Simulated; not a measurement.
**Simulated STM of Au(110)-(2x1)-Bi, hollow site**

What would an STM show on Au(110)-(2x1)-Bi, hollow site at several biases?

Method: plane-wave DFT, PBE, built-in PAW, in the first sound run; inputs show where later runs differ.

Report form: the programs' logs are mostly left out.

## Step 1: The starting structure

The cell holds 11 atoms: 10 Au and 1 Bi. Cell: a = 4.080 Å, b = 5.770 Å, c = 24.235 Å, α = 90.0°, β = 90.0°, γ = 90.0°. Vacuum lies along c.

## Step 2: Relaxation

The structure is relaxed first, because levels and dipoles at a surface follow the positions of the outer atoms.

Input file input.yaml:

```yaml
crystal:
  lattice:
    - [4.08, 0.0, 0.0]
    - [0.0, 5.7699913345, 0.0]
    - [0.0, 0.0, 24.234854468]
  atoms:
    - { symbol: Au, position: [0.0, 0.0, 0.350734518] }
    - { symbol: Au, position: [0.0, 0.5, 0.350734518] }
    - { symbol: Au, position: [0.5, 0.25, 0.4102561394] }
    - { symbol: Au, position: [0.5, 0.75, 0.4102561394] }
    - { symbol: Au, position: [0.0, 0.0, 0.4697777609] }
    - { symbol: Au, position: [0.0, 0.5, 0.4697777609] }
    - { symbol: Au, position: [0.5, 0.25, 0.5292993823] }
    - { symbol: Au, position: [0.5, 0.75, 0.5292993823] }
    - { symbol: Au, position: [0.0, 0.0, 0.5888210038] }
    - { symbol: Au, position: [0.0, 0.5, 0.5888210038] }
    - { symbol: Bi, position: [0.5, 0.25, 0.649265482] }
kpoints:
  mp_grid: { grid: [7, 5, 1] }
hamiltonian:
  xc: pbe
scf:
  occupations: { method: fermi_dirac, width: 0.1 }
  convergence: { dr2_threshold: 1.0e-08 }
efield:
  axis: 3
  dipole_correction: true
  ramp_position: 0.97
  ramp_width: 0.06
relax:
  f_tol: 0.015
  max_steps: 90
  constraints: [{ sites: [0, 1, 2, 3] }]
output:
  write_potential: true
  write_density: true
  volumetric_format: npy
```

Run with:

```
$ dft run input.yaml --threads 4 --pin off --max-ram 12288MiB --backend cpu --events-out ev --progress --plain --runs-dir out
```

Elapsed: 2.2 min, on 4 threads of Arm Neoverse V1, shared host; peak memory 2 GiB; 8.5 min of CPU time.

Relaxation path:

```
step  energy less that of the first step (eV)  largest force component (eV/Å)
   1                                   0.0000                          0.6928
   2                                  -0.1846                          0.6031
   3                                  -0.2500                          0.0907
   4                                  -0.2532                          0.0415
   5                                  -0.2536                          0.0086
```

The run keeps the 4 symmetry operations that it works with, so distortions that break them were not tested.

The atoms that moved most (Å):

```
atom     dx      dy     dz  length
Au10  0.000   0.049  0.306   0.309
 Au9  0.000  -0.049  0.306   0.309
 Au8  0.000   0.000  0.281   0.281
Bi11  0.000   0.000  0.235   0.235
 Au5  0.000  -0.024  0.118   0.120
 Au6  0.000   0.024  0.118   0.120
 Au7  0.000   0.000  0.087   0.087
```

Numbers from this step:

```
energy at zero smearing        : -143887.8013 eV
work function, upper face      : 3.882 eV
work function, lower face      : 4.939 eV
dipole along the normal        : 0.1376 e·Å
step between the vacuum levels : -1.058 eV
```

The relaxation took 5 steps and lowered the energy by 0.25 eV; the largest force on the free atoms ends at 0.0086 eV/Å.

The work function of the upper face is 3.88 eV.

## Step 3: Images and spectra

This step: plane-wave DFT, PBE, built-in PAW; Tersoff-Hamann images.

In the Tersoff-Hamann model the current follows the density of the states between the Fermi level and the bias, at the tip's place. That density is a faint tail, so the mesh is dense, empty bands are added and converged tightly, and narrow windows give the spectrum.

Input file input.yaml:

```yaml
crystal:
  lattice:
    - [4.08, 0.0, 0.0]
    - [0.0, 5.7699913345, 0.0]
    - [0.0, 0.0, 24.234854468]
  atoms:
    - { symbol: Au, position: [0.0, 0.0, 0.350734518] }
    - { symbol: Au, position: [0.0, 0.5, 0.350734518] }
    - { symbol: Au, position: [0.5, 0.25, 0.4102561394] }
    - { symbol: Au, position: [0.5, 0.75, 0.4102561394] }
    - { symbol: Au, position: [0.0, -0.0041241552, 0.4746409858] }
    - { symbol: Au, position: [0.0, 0.5041241552, 0.4746409858] }
    - { symbol: Au, position: [0.5, 0.25, 0.5328831757] }
    - { symbol: Au, position: [0.5, 0.75, 0.540879417] }
    - { symbol: Au, position: [0.0, -0.0084290096, 0.6014281822] }
    - { symbol: Au, position: [0.0, 0.5084290096, 0.6014281822] }
    - { symbol: Bi, position: [0.5, 0.25, 0.6589795622] }
kpoints:
  mp_grid: { grid: [14, 10, 1] }
hamiltonian:
  xc: pbe
scf:
  occupations: { method: fermi_dirac, width: 0.05 }
  convergence: { dr2_threshold: 1.0e-09 }
  n_extra_bands: 23
efield:
  axis: 3
  dipole_correction: true
  ramp_position: 0.97
  ramp_width: 0.06
output:
  band_densities:
    - { e_range: [-0.1, 0] }
    - { e_range: [-0.5, 0] }
    - { e_range: [-1.0, 0] }
    - { e_range: [0, 0.1] }
    - { e_range: [0, 0.5] }
    - { e_range: [0, 1.0] }
    - { e_range: [-2.0, -1.8] }
    - { e_range: [-1.8, -1.6] }
    - { e_range: [-1.6, -1.4] }
    - { e_range: [-1.4, -1.2] }
    - { e_range: [-1.2, -1.0] }
    - { e_range: [-1.0, -0.8] }
    - { e_range: [-0.8, -0.6] }
    - { e_range: [-0.6, -0.4] }
    - { e_range: [-0.4, -0.2] }
    - { e_range: [-0.2, 0.0] }
    - { e_range: [0.0, 0.2] }
    - { e_range: [0.2, 0.4] }
    - { e_range: [0.4, 0.6] }
    - { e_range: [0.6, 0.8] }
    - { e_range: [0.8, 1.0] }
    - { e_range: [1.0, 1.2] }
    - { e_range: [1.2, 1.4] }
    - { e_range: [1.4, 1.6] }
    - { e_range: [1.6, 1.8] }
    - { e_range: [1.8, 2.0] }
  band_residual_tolerance: 0.0001
  dos: { projected: true, e_range: [-5, 4] }
  write_potential: true
  write_density: true
  volumetric_format: npy
```

It took 2.9 min on 4 threads; peak memory 4 GiB.

This step gave:

```yaml
energy_at_zero_smearing: -143887.8379 eV
work_function_upper_face: 3.850 eV
work_function_lower_face: 4.900 eV
dipole_along_the_normal: 0.1366 e·Å
decay_constant_at_minus_0p1_v: 1.128 Å⁻¹
decay_constant_at_minus_0p5_v: 1.108 Å⁻¹
decay_constant_at_minus_1_v: 1.137 Å⁻¹
decay_constant_at_plus_0p1_v: 1.075 Å⁻¹
decay_constant_at_plus_0p5_v: 1.007 Å⁻¹
decay_constant_at_plus_1_v: 0.9943 Å⁻¹
step_between_the_vacuum_levels: -1.050 eV
```

Tip height over the top atom over a1 and a2. Constant current at the density 2.137e-04 e/Å^3, sample bias +0.5 V.

Ten even steps from '_' (1.96 Å) to '@' (3.43 Å):
```
--==========++++++++**********************++++++++==========
::::::--------========++++++++++++++++++========--------::::
..........::::::::--------------------------::::::::........
____________..........::::::::::::::::::..........__________
__________________..........................________________
____________..........::::::::::::::::::..........__________
..........::::::::--------------------------::::::::........
::::::--------========++++++++++++++++++========--------::::
--==========++++++++**********************++++++++==========
++++++++++********##########################********++++++++
************########%%%%%%%%%%%%%%%%%%%%%%########**********
******########%%%%%%%%%%@@@@@@@@@@@@@@%%%%%%%%%%########****
##########%%%%%%%%@@@@@@@@@@@@@@@@@@@@@@@@@@%%%%%%%%########
########%%%%%%%%@@@@@@@@@@@@@@@@@@@@@@@@@@@@@@%%%%%%%%######
######%%%%%%%%%%@@@@@@@@@@@@@@@@@@@@@@@@@@@@@@%%%%%%%%%%####
########%%%%%%%%@@@@@@@@@@@@@@@@@@@@@@@@@@@@@@%%%%%%%%######
##########%%%%%%%%@@@@@@@@@@@@@@@@@@@@@@@@@@%%%%%%%%########
******########%%%%%%%%%%@@@@@@@@@@@@@@%%%%%%%%%%########****
************########%%%%%%%%%%%%%%%%%%%%%%########**********
++++++++++********##########################********++++++++
```
Columns: a1 from 0 to 0.967; rows upwards: a2 from 0 to 0.95.

Tip height over the top atom over a1 and a2. Constant current at the density 1.692e-05 e/Å^3, sample bias -0.1 V.

Values in Å, 12 rows by 16 columns, each cell a mean:
```
2.62 2.63 2.66 2.70 2.74 2.77 2.79 2.81 2.81 2.80 2.78 2.75 2.72 2.68 2.65 2.62
2.34 2.35 2.37 2.40 2.42 2.45 2.47 2.48 2.48 2.48 2.46 2.44 2.41 2.38 2.36 2.35
2.17 2.17 2.17 2.18 2.19 2.19 2.20 2.21 2.21 2.20 2.20 2.19 2.18 2.18 2.17 2.17
2.25 2.26 2.27 2.29 2.31 2.33 2.34 2.35 2.36 2.35 2.34 2.32 2.30 2.28 2.27 2.26
2.51 2.53 2.55 2.59 2.62 2.65 2.68 2.69 2.69 2.69 2.67 2.64 2.60 2.57 2.54 2.52
2.78 2.80 2.83 2.86 2.90 2.94 2.96 2.98 2.98 2.97 2.95 2.92 2.89 2.85 2.81 2.79
3.01 3.02 3.05 3.09 3.13 3.16 3.18 3.19 3.20 3.19 3.17 3.14 3.11 3.07 3.04 3.01
3.13 3.14 3.17 3.21 3.24 3.27 3.30 3.31 3.31 3.30 3.29 3.26 3.23 3.19 3.16 3.13
3.18 3.19 3.22 3.26 3.29 3.32 3.35 3.36 3.36 3.35 3.34 3.31 3.28 3.24 3.21 3.19
3.16 3.17 3.20 3.24 3.27 3.30 3.32 3.34 3.34 3.33 3.31 3.29 3.26 3.22 3.18 3.16
3.06 3.07 3.10 3.14 3.18 3.21 3.23 3.24 3.25 3.24 3.22 3.19 3.16 3.12 3.09 3.06
2.89 2.91 2.94 2.98 3.01 3.05 3.07 3.09 3.09 3.08 3.06 3.03 3.00 2.96 2.92 2.90
```
Columns: a1 from 0 to 0.967; rows upwards: a2 from 0 to 0.95.

Tip height over the top atom over a1 and a2. Constant current at the density 9.042e-05 e/Å^3, sample bias -0.5 V.

Values in Å, 12 rows by 16 columns, each cell a mean:
```
2.62 2.64 2.69 2.74 2.80 2.84 2.88 2.90 2.90 2.89 2.86 2.82 2.77 2.72 2.67 2.63
2.38 2.39 2.43 2.47 2.52 2.56 2.59 2.61 2.61 2.60 2.58 2.54 2.49 2.45 2.41 2.38
2.19 2.20 2.22 2.25 2.28 2.31 2.34 2.36 2.36 2.35 2.33 2.30 2.27 2.24 2.21 2.20
2.29 2.30 2.33 2.37 2.41 2.44 2.47 2.49 2.50 2.49 2.46 2.43 2.39 2.35 2.31 2.29
2.53 2.55 2.59 2.64 2.69 2.74 2.77 2.79 2.80 2.79 2.76 2.72 2.67 2.62 2.57 2.54
2.76 2.78 2.83 2.88 2.94 2.98 3.02 3.04 3.04 3.03 3.01 2.96 2.91 2.86 2.80 2.77
2.94 2.96 3.01 3.07 3.12 3.17 3.20 3.22 3.23 3.22 3.19 3.15 3.10 3.04 2.98 2.95
3.03 3.05 3.10 3.16 3.21 3.26 3.30 3.32 3.32 3.31 3.28 3.24 3.19 3.13 3.08 3.04
3.07 3.09 3.14 3.20 3.26 3.30 3.34 3.36 3.36 3.35 3.32 3.28 3.23 3.17 3.12 3.08
3.05 3.07 3.12 3.18 3.24 3.28 3.32 3.34 3.34 3.33 3.30 3.26 3.21 3.15 3.10 3.06
2.98 3.00 3.05 3.11 3.16 3.21 3.24 3.26 3.27 3.26 3.23 3.19 3.14 3.08 3.02 2.99
2.85 2.87 2.92 2.97 3.03 3.08 3.11 3.13 3.14 3.13 3.10 3.06 3.00 2.95 2.89 2.86
```
Columns: a1 from 0 to 0.967; rows upwards: a2 from 0 to 0.95.

Tip height over the top atom over a1 and a2. Constant current at the density 1.081e-06 e/Å^3, sample bias -0.5 V.

Ten even steps from '_' (4.68 Å) to '@' (5.20 Å):
```
------============++++++++++++++++++++++++++============----
::::::::::------------==================------------::::::::
..............::::::::::::::::::::::::::::::::::............
______________..................................____________
__________________..........................________________
______________..................................____________
..............::::::::::::::::::::::::::::::::::............
::::::::::------------==================------------::::::::
------============++++++++++++++++++++++++++============----
++++++++++++++++******************************++++++++++++++
**************##############%%%%%%##############************
****############%%%%%%%%%%%%%%%%%%%%%%%%%%%%%%############**
##########%%%%%%%%%%@@@@@@@@@@@@@@@@@@@@@@%%%%%%%%%%########
####%%%%%%%%%%%%@@@@@@@@@@@@@@@@@@@@@@@@@@@@@@%%%%%%%%%%%%##
%%%%%%%%%%%%%%@@@@@@@@@@@@@@@@@@@@@@@@@@@@@@@@@@%%%%%%%%%%%%
####%%%%%%%%%%%%@@@@@@@@@@@@@@@@@@@@@@@@@@@@@@%%%%%%%%%%%%##
##########%%%%%%%%%%@@@@@@@@@@@@@@@@@@@@@@%%%%%%%%%%########
****############%%%%%%%%%%%%%%%%%%%%%%%%%%%%%%############**
**************##############%%%%%%##############************
++++++++++++++++******************************++++++++++++++
```
Columns: a1 from 0 to 0.967; rows upwards: a2 from 0 to 0.95.

Density over a1 and a2. Constant height 5 Å over the top atom, sample bias -0.5 V.

Ten even steps from '_' (0.57 × 1e-6 e/Å³) to '@' (1.75 × 1e-6 e/Å³):
```
::::::::::::::::------------------------------::::::::::::::
................::::::::::::::::::::::::::::::..............
______________..................................____________
____________________________________________________________
____________________________________________________________
____________________________________________________________
______________..................................____________
................::::::::::::::::::::::::::::::..............
::::::::::::::::------------------------------::::::::::::::
--------------==========++++++++++++++==========------------
============++++++++**********************++++++++==========
++++++++++++******##########%%%%%%##########******++++++++++
++**********######%%%%%%%%%%@@@@@@%%%%%%%%%%######**********
********########%%%%%%@@@@@@@@@@@@@@@@@@%%%%%%########******
********######%%%%%%@@@@@@@@@@@@@@@@@@@@@@%%%%%%######******
********########%%%%%%@@@@@@@@@@@@@@@@@@%%%%%%########******
++**********######%%%%%%%%%%@@@@@@%%%%%%%%%%######**********
++++++++++++******##########%%%%%%##########******++++++++++
============++++++++**********************++++++++==========
--------------==========++++++++++++++==========------------
```
Columns: a1 from 0 to 0.967; rows upwards: a2 from 0 to 0.95.

Local density of states 4 A over the top atom against energy, zero at the Fermi level; values in e/(Å³ eV):

```
energy (eV)  mean over the cell  over Bi (atom 11)  over Au (atom 9)
      -1.90              2.7e-6             5.1e-6            1.9e-6
      -1.70              4.8e-6             1.1e-5            3.2e-6
      -1.50              6.8e-6             1.7e-5            4.7e-6
      -1.30              4.0e-6             1.1e-5            2.1e-6
      -1.10              2.1e-5             4.9e-5            1.5e-5
      -0.90              1.2e-5             2.7e-5            8.9e-6
      -0.70              1.6e-5             3.5e-5            1.1e-5
      -0.50              2.1e-5             3.9e-5            1.8e-5
      -0.30              2.5e-5             5.2e-5            1.9e-5
      -0.10              1.7e-5             3.3e-5            1.4e-5
      -0.05              1.8e-5             3.7e-5            1.5e-5
       0.05              4.4e-5             9.2e-5            3.4e-5
       0.10              5.4e-5             1.1e-4            4.3e-5
       0.30              6.3e-5             1.3e-4            5.1e-5
       0.50              9.0e-5             1.8e-4            7.4e-5
       0.70              4.6e-5             8.9e-5            3.5e-5
       0.90              7.2e-6             1.2e-5            5.8e-6
       1.10              1.0e-4             1.9e-4            8.5e-5
       1.30              1.6e-4             3.2e-4            1.4e-4
       1.50              1.7e-4             3.7e-4            1.4e-4
       1.70              2.4e-4             4.0e-4            2.2e-4
       1.90              1.5e-4             2.4e-4            1.4e-4
```

States from 0 to 0.5 eV. The planar mean of the window's density by height over the top atom:

```
height over the top atom (Å)  planar mean of the window's density (e/Å³)
                        1.50                                     0.00335
                        1.75                                     0.00222
                        2.00                                     0.00143
                        2.25                                      9.0e-4
                        2.50                                      5.6e-4
                        2.75                                      3.5e-4
                        3.00                                      2.1e-4
                        3.25                                      1.3e-4
                        3.50                                      8.0e-5
                        3.75                                      4.8e-5
                        4.00                                      2.9e-5
                        4.25                                      1.8e-5
                        4.50                                      1.1e-5
                        4.75                                      6.4e-6
                        5.00                                      3.8e-6
                        5.25                                      2.3e-6
                        5.50                                      1.4e-6
                        5.75                                      8.3e-7
                        6.00                                      5.0e-7
                        6.25                                      3.0e-7
                        6.50                                      1.8e-7
                        6.75                                      1.1e-7
```

Projected DOS per atom over height of the atomic layer and energy from the Fermi level. Layers: Au2 Au2 Au2 Au2 Au2 Bi from below.

Ten even steps from '_' (0.08 states/eV) to '@' (3.98 states/eV), each cell a mean:
```
____________
____________
____________
____________
____________
__________..
__________::
__________..
__________..
__________::
__________::
__________::
__________..
::....____..
%%**==::..__
@@++++++--__
**++==##++..
##==++++**..
++======##..
**++**==%%__
==++++++##..
==%%++**##..
```
Columns: height of the atomic layer (Å) from 8.5 to 16.0 (not evenly spaced); rows upwards: energy from the Fermi level (eV) from -4.97 to 3.92.

Band density in the cb plane at fractional x = 0.500, with atoms of Au and Bi within 0.2 Å of it.

Ten steps, logarithmic in the rise over the least value, from '0' (0.00 × 1e-2 Å⁻³) to '9' (1.07 × 1e-2 Å⁻³), each cell a mean:
```
22334445544334444333445554432110000000000000
22333457654444565543333333221100000000000000
12233368754445689864322211110000000000000000
12233379864445689854311111100000000000000000
12233368754445689864322221110000000000000000
22333457654444565543333333221100000000000000
22334445544334444333445555432110000000000000
22334444443333344444556666543210000000000000
22334456653333434545567777654321000000000000
12334578864334666755677666665321000000000000
12334579974335788756776676665421000000000000
12334579974335788756776676665421000000000000
12334578864334666755677666665321000000000000
22334456643333334545567777654321000000000000
23334444443333344444556666543210000000000000
```
Columns run along c (16.0 Å, from fractional 0.30 to 0.96 of the cell), rows up along b (5.8 Å). Atoms in or near the plane, at fractional coordinates: Au at (0.41, 0.25), Au at (0.41, 0.75), Au at (0.53, 0.25), Au at (0.54, 0.75), Bi at (0.66, 0.25).

[end of part 1 of 2]

[Logs are printed without paths, hosts, clocks, repeated set-up lines and the standing remarks that a program may print on its own settings, such as how far it seeks lower states.]

[Hosts, paths, dates, database ids (printed as entryN), source tags and the programs' standing remarks are cut or masked in the printed files.]
